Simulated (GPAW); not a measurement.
Computed results, one entry a study.

## H-CC-Cl chair monolayer: work function by functional and basis

The cell holds 4 atoms: 1 Cl, 2 C and 1 H. Cell: a = 2.759 Å, b = 2.759 Å, c = 19.342 Å, α = 90.0°, β = 90.0°, γ = 120.0°. Vacuum lies along c.

```xyz
4
Lattice="2.7595 0.0000 0.0000 -1.3797 2.3898 0.0000 0.0000 0.0000 19.3418" Properties=species:S:1:pos:R:3
Cl    1.3797    0.7966    8.0000
C     1.3797    0.7966    9.7663
C     0.0000    1.5932   10.2355
H     0.0000    1.5932   11.3418
```

```yaml
method: GPAW, PAW setups; slab in vacuum (and 2 further levels or steps)
program: GPAW 26.7.0
settings_of_one_run: mode pw, cutoff 500 eV, PBE, k mesh (12, 12), fermi-dirac smearing, smearing width 0.05 eV, nbands 160, dipole on, probe 5.8 Å, vac 8 Å
cost: 10 runs, 14 min in all on 1 thread of Arm Neoverse N1, shared host (the runs of this entry)
notes: The levels nearest the Fermi level on the mesh lie 0.485 eV apart, so the slab is gapped there: the smearing puts the Fermi level inside the gap, and from either face the ionisation energy is the work function plus 0.26 eV. Both are Kohn-Sham levels on the mesh, and semilocal gaps are too small, so the affinity tends to come out too large and the ionisation energy too small. Work functions of a gapped slab move with the place of the Fermi level in the gap; over the runs without a planted fault the highest filled level on the mesh lies 1.26 (lcao) to 2.20 eV (vdW-DF2) under the upper vacuum level. The relaxation of atoms and cell ran in a fully periodic cell without the dipole layer, so the atoms of this polar layer felt a small spurious field. The layer’s cell and atoms come from the relaxation; spin-orbit coupling and temperature are left out.
work_function_upper_and_lower_face_fermi_level_placed_in_the_gap_by_the_smearing: 1.169 and 3.256 eV
ionisation_energy_from_the_upper_face_highest_filled_level_on_the_mesh: 1.43 eV
electron_affinity_from_the_upper_face_lowest_empty_kohn_sham_level_on_the_mesh: 0.946 eV
dipole_along_the_normal: 0.0761 e Å
```

With plane waves and PBE the ionisation energy from the upper face is 1.43 eV and the Kohn-Sham electron affinity 0.946 eV. The two faces differ by 2.1 eV, the step that the slab's dipole makes (e p/(ε0 A) gives 2.1 eV), so the dipole layer is needed.

[Logs are printed without paths, hosts, clocks, repeated set-up lines and the standing remarks that a program may print on its own settings, such as how far it seeks lower states.]

[Hosts, paths, dates, database ids (printed as entryN), source tags and the programs' standing remarks are cut or masked in the printed files.]
